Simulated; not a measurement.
Computed results, one entry a study.

## Structural relaxation of generalised stacking fault on (111) (glide set) of a Ge-Sn solid solution (48 atoms)

The cell holds 48 atoms: 34 Ge and 14 Sn. Cell: a = 8.334 Å, b = 7.218 Å, c = 20.526 Å, α = 90.0°, β = 88.1°, γ = 90.0°. It derives from Ge and Sn. diamond-structure Ge (a = 5.8932 A), cell with z along [111], 2 x 1 x 2 periods; the third cell vector is tilted by 0.167 of 1/2[1-10] and lengthened by 0.1 A, so the cell holds one fault (glide set); displaced by a Gaussian of 0.01 A; 14 of 48 Ge sites given to Sn at random (lattice constant by Vegard's rule between Ge and Sn); then relaxed. The structure's axis is c.

| Property | Result |
| --- | --- |
| method | Kohn-Sham DFT, PBE, PAW (set soft_2), plane waves |
| program | unnamed code |
| settings of one run | cutoff 420 eV, 2×2×1 k-mesh, Gaussian occupations, smearing width 0.025 eV, threads 4, repeats 1×1×1 |
| cost | 4 runs, 13 min in all on 4 threads of Arm Neoverse N1, shared host (the runs of this entry) |
| notes | The program’s warnings: slots ram shed. The host structure and its lattice constant were typed by rule, without a check against the phase diagram. |
| energy change in the relaxation | -264.1 meV/atom |
| r.m.s. displacement | 0.248 Å |
| largest displacement | 0.466 Å |
| free energy per atom | -4799.2529 eV/atom |
| density | 5.559 g/cm³ |
| pressure | 3.849 GPa |
| r.m.s. force component | 0.01645 eV/Å |
| spacing of highest filled and lowest empty level | 0.1 eV |
| wall time of the 4 DFT runs | 13 min |

Relaxation lowers the energy by 264 meV/atom and moves atoms by 0.25 Å r.m.s.; the r.m.s. force component goes from 2.4 to 0.016 eV/Å. Layers on the two sides of the fault moved in opposite directions along the plane, so much of the imposed slip has spread into a shear of the crystal. From the first step to the last the energy fell by 12.677 eV, and the largest move was 0.47 Å (Ge9).

[Hosts, paths, dates, database ids (printed as entryN), source tags and the programs' standing remarks are cut or masked in the printed files.]
